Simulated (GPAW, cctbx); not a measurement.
# Reading charge transfer from structure factors

Na2CoHgI6, Fm-3m (no. 225), a = 11.4472 Å, b = 11.4472 Å, c = 11.4472 Å, α = 90.00°, β = 90.00°, γ = 90.00°.

```
atom  mult.       x    y    z
 Hg1      4     1/2    0    0
  I1     24  0.2321    0    0
 Co1      4       0    0    0
 Na1      8     1/4  1/4  3/4
```

The start was made by putting kin elements into a known structure type; the compound need not exist, or be stable, in this form.

Absolute values of the static structure factors of the conventional cell from DFT (PBE, GPAW) against free spherical atoms, in electrons:

```csv
hkl,d (Å),free atoms,crystal
111,6.609,71.75,70.61
020,5.724,738.35,740.03
022,4.047,106.50,104.47
131,3.451,237.32,236.21
222,3.304,760.18,760.28
040,2.862,1459.55,1460.06
133,2.626,378.70,378.06
042,2.560,607.51,608.16
242,2.337,66.28,67.98
333,2.203,505.87,505.60
```

**Question.** Which way does charge move, and which reflections show it best?

Project each element's phase sum on the total phase. |F| rises if density moves to atoms that scatter in phase and falls if it moves to atoms that scatter against it; the rule is for low angles, since changes of shape take over beyond. Where all elements are in phase the terms compete, and the compactness of the donor's and the acceptor's density matters too.

| hkl | Hg in phase | I in phase | Co in phase | Na in phase | change (e) | (%) |
| --- | --- | --- | --- | --- | --- | --- |
| 111 | +4.0 | -2.7 | -4.0 | 0.0 | -1.15 | -1.6 |
| 020 | +4.0 | +8.2 | +4.0 | -8.0 | +1.68 | +0.2 |
| 022 | +4.0 | -7.6 | +4.0 | +8.0 | -2.03 | -1.9 |
| 131 | +4.0 | +0.9 | -4.0 | 0.0 | -1.11 | -0.5 |
| 222 | -4.0 | +23.4 | -4.0 | +8.0 | +0.10 | 0.0 |
| 040 | +4.0 | +23.2 | +4.0 | +8.0 | +0.50 | 0.0 |
| 133 | +4.0 | +4.4 | -4.0 | 0.0 | -0.64 | -0.2 |
| 042 | +4.0 | +7.4 | +4.0 | -8.0 | +0.65 | +0.1 |

Low-angle reflections that set elements apart and change by more than 0.05 e: 111, 020, 022, 131, 222, 133 and 042. The signs fit a gain of density on I and Co and a loss on Hg and Na. The best witness is 022, -1.9 %, where Co enters with +4.0. The real-space density agrees: Voronoi charges Hg +0.26, I -0.15, Co -0.17, Na +0.39 e. The shortest bond, I–Co, has Δρ = +0.04 e/Å³ at its midpoint. Limits: a ferromagnetic start is the only order tried, and the real ground state may be antiferromagnetic or insulating.

Run times and hardware (Na2CoHgI6), on shared hosts:

| program | run | level | atoms | k-mesh | cutoff | hardware | wall time |
| --- | --- | --- | --- | --- | --- | --- | --- |
| GPAW | relaxation | PBE, spin-polarised | 10 | 2×2×2 | 570 eV | 4 MPI ranks of Arm Neoverse V2 | 4.1 min |
| GPAW | SCF and density | PBE, spin-polarised | 10 | 3×3×3 | 450 eV | 4 MPI ranks of Arm Neoverse V2 | 37 s |
| cctbx | structure factors | – | – | – | – | 1 thread of Arm Neoverse V2 | 0.72 s |

Each time is that of one step. Some steps read the files of earlier runs, which need not all be listed here.

[Outputs are excerpts: Python notices, other lines and further rows are left out; steps that failed or that the build refused (PBEsol, TPSS) are not shown.]

[Logs are printed without paths, hosts, clocks, repeated set-up lines and the standing remarks that a program may print on its own settings, such as how far it seeks lower states.]
